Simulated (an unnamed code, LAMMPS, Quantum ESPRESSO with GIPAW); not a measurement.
# Reading the 11B spectrum of a model borate glass

The model is a borate glass of 39 atoms, B12K6O21, relaxed by DFT. Its 11B parameters were calculated by GIPAW (PBE, shifts against BF3·OEt2), field gradients by PAW.

Simulated spectrum: 11B fast MAS, 18.8 T (256.9 MHz), central transition to second order, lines broadened by 1.8 ppm; rigid lattice, with dipolar and J couplings and satellite transitions left out.

δ (ppm), intensity and a bar:
```
     25.7       0.00 
     24.6       0.00 
     23.6       0.00 
     22.6       0.00 
     21.5       0.00 
     20.5       0.00 
     19.4       0.01 
     18.4       0.03 #
     17.3       0.10 ###
     16.3       0.17 #####
     15.2       0.20 ######
     14.2       0.27 ########
     13.1       0.48 ##############
     12.1       0.68 ####################
     11.2       0.74 ######################
     11.0       0.74 ######################
     10.0       0.65 ###################
      8.9       0.71 #####################
      7.9       0.94 ############################
      7.4       1.00 ##############################
      6.8       0.93 ############################
      5.8       0.56 #################
      4.7       0.24 #######
      3.7       0.08 ##
      2.6       0.05 #
      1.6       0.12 ####
      0.5       0.43 #############
     -0.5       0.72 ######################
     -1.6       0.96 #############################
     -1.7       0.97 #############################
     -2.6       0.78 #######################
     -3.6       0.27 ########
     -4.7       0.05 #
     -5.7       0.02 #
     -6.8       0.01 
     -7.8       0.01 
     -8.9       0.01 
     -9.9       0.00 
    -10.9       0.00
```

Well-separated maxima, weaker and overlapping ones left out (ppm: height): 11.2: 0.74, 7.4: 1.00, -1.7: 0.97.

| line | δ_iso (ppm) | span on the shift scale (ppm) | \|C_Q\| (MHz) | η_Q |
| --- | --- | --- | --- | --- |
| 1 | 18.0 | 35.8 | 2.82 | 0.42 |
| 2 | 13.9 | 21.9 | 2.45 | 0.22 |
| 3 | 13.7 | 67.5 | 2.12 | 0.91 |
| 4 | 12.8 | 80.3 | 2.20 | 0.71 |
| 5 | 10.2 | 12.5 | 2.26 | 0.24 |
| 6 | 9.3 | 26.1 | 2.14 | 0.44 |
| 7 | 8.8 | 34.8 | 1.99 | 0.57 |
| 8 | 8.1 | 14.2 | 2.21 | 0.09 |
| 9 | 0.6 | 20.0 | 1.00 | 0.80 |
| 10 | -0.8 | 15.4 | 0.94 | 0.48 |
| 11 | -1.8 | 7.3 | 0.18 | 0.23 |
| 12 | -2.6 | 13.0 | 0.51 | 0.52 |

Which structural unit stands behind each line?

In the model: B[3]: lines 1, 2, 3, 4, 5, 6, 7, 8; B[4]: lines 9, 10, 11, 12. The classes stand apart in shift or in quadrupolar coupling.

| atom | surroundings | further | mean bond (Å) | bridge angle (°) | δ_iso (ppm) |
| --- | --- | --- | --- | --- | --- |
| B12 | B[3] | next 3 B | 1.394 | 130 | 18.0 |
| B8 | B[3] | next 3 B | 1.377 | 134 | 13.9 |
| B4 | B[3] | next 2 B | 1.394 | 149 | 13.7 |
| B1 | B[3] | next 2 B | 1.388 | 138 | 12.8 |
| B6 | B[3] | next 3 B | 1.371 | 142 | 10.2 |
| B5 | B[3] | next 3 B | 1.387 | 147 | 9.3 |
| B7 | B[3] | next 3 B | 1.384 | 151 | 8.8 |
| B11 | B[3] | next 3 B | 1.389 | 155 | 8.1 |
| B10 | B[4] | next 4 B | 1.505 | 142 | 0.6 |
| B2 | B[4] | next 4 B | 1.499 | 142 | -0.8 |
| B9 | B[4] | next 4 B | 1.495 | 137 | -1.8 |
| B3 | B[4] | next 4 B | 1.486 | 135 | -2.6 |

Higher coordination shields B: the mean shift drops by 13 ppm for each further neighbour. Planar BO3 has the far larger coupling (P_Q 2.4 against 0.7 MHz), which broadens its line and pulls it towards the narrow BO4 line, the more so the weaker the magnet. Over the 8 sites of class B[3], δ_iso falls with the mean bridging angle, by 0.31 ppm for each degree (correlation -0.82; few points, so a rough guide). The shares of structural units belong to this one small cell, cooled at 50 K/ps, and are not those of a real glass; strain and the lack of motion tend to raise C_Q of tetrahedral and modifier sites. The response used a single k-point, (¼, ¼, ¼). In tests on three oxide cells of about 25 atoms that left errors of 1 to 3.5 ppm on Si and Al, under 1 ppm on B, Li and H and 5 to 12 ppm on O (r.m.s., against a shifted 2×2×2 mesh); other nuclei were not tested. Spans missed by up to 10 ppm on Si and Al and by tens of ppm on O, so none are given for anions. The reference line of 11B has a scatter of 0.19 ppm.

Measured cost of this study's runs, whether or not they are used above (PBE, K2B4O7, 39 atoms), on shared hosts:

| program | run | k-mesh | cutoff | hardware | wall time |
| --- | --- | --- | --- | --- | --- |
| unnamed code | SCF and fields at the nuclei | 2×2×2 | 420 eV | 4 threads of Arm Neoverse V1 | 23 s |

Each time is that of one step. Some steps read the files of earlier runs, which need not all be listed here.

[Logs are printed without paths, hosts, clocks, repeated set-up lines and the standing remarks that a program may print on its own settings, such as how far it seeks lower states.]

[Hosts, paths, dates, database ids (printed as entryN), source tags and the programs' standing remarks are cut or masked in the printed files.]

[Where a shifted k mesh is named, it is that of the shielding runs; field gradients and relaxations by the unnamed code can have run on the unshifted mesh.]

[This study's Quantum ESPRESSO runs used a patched development version (8.0dev).]
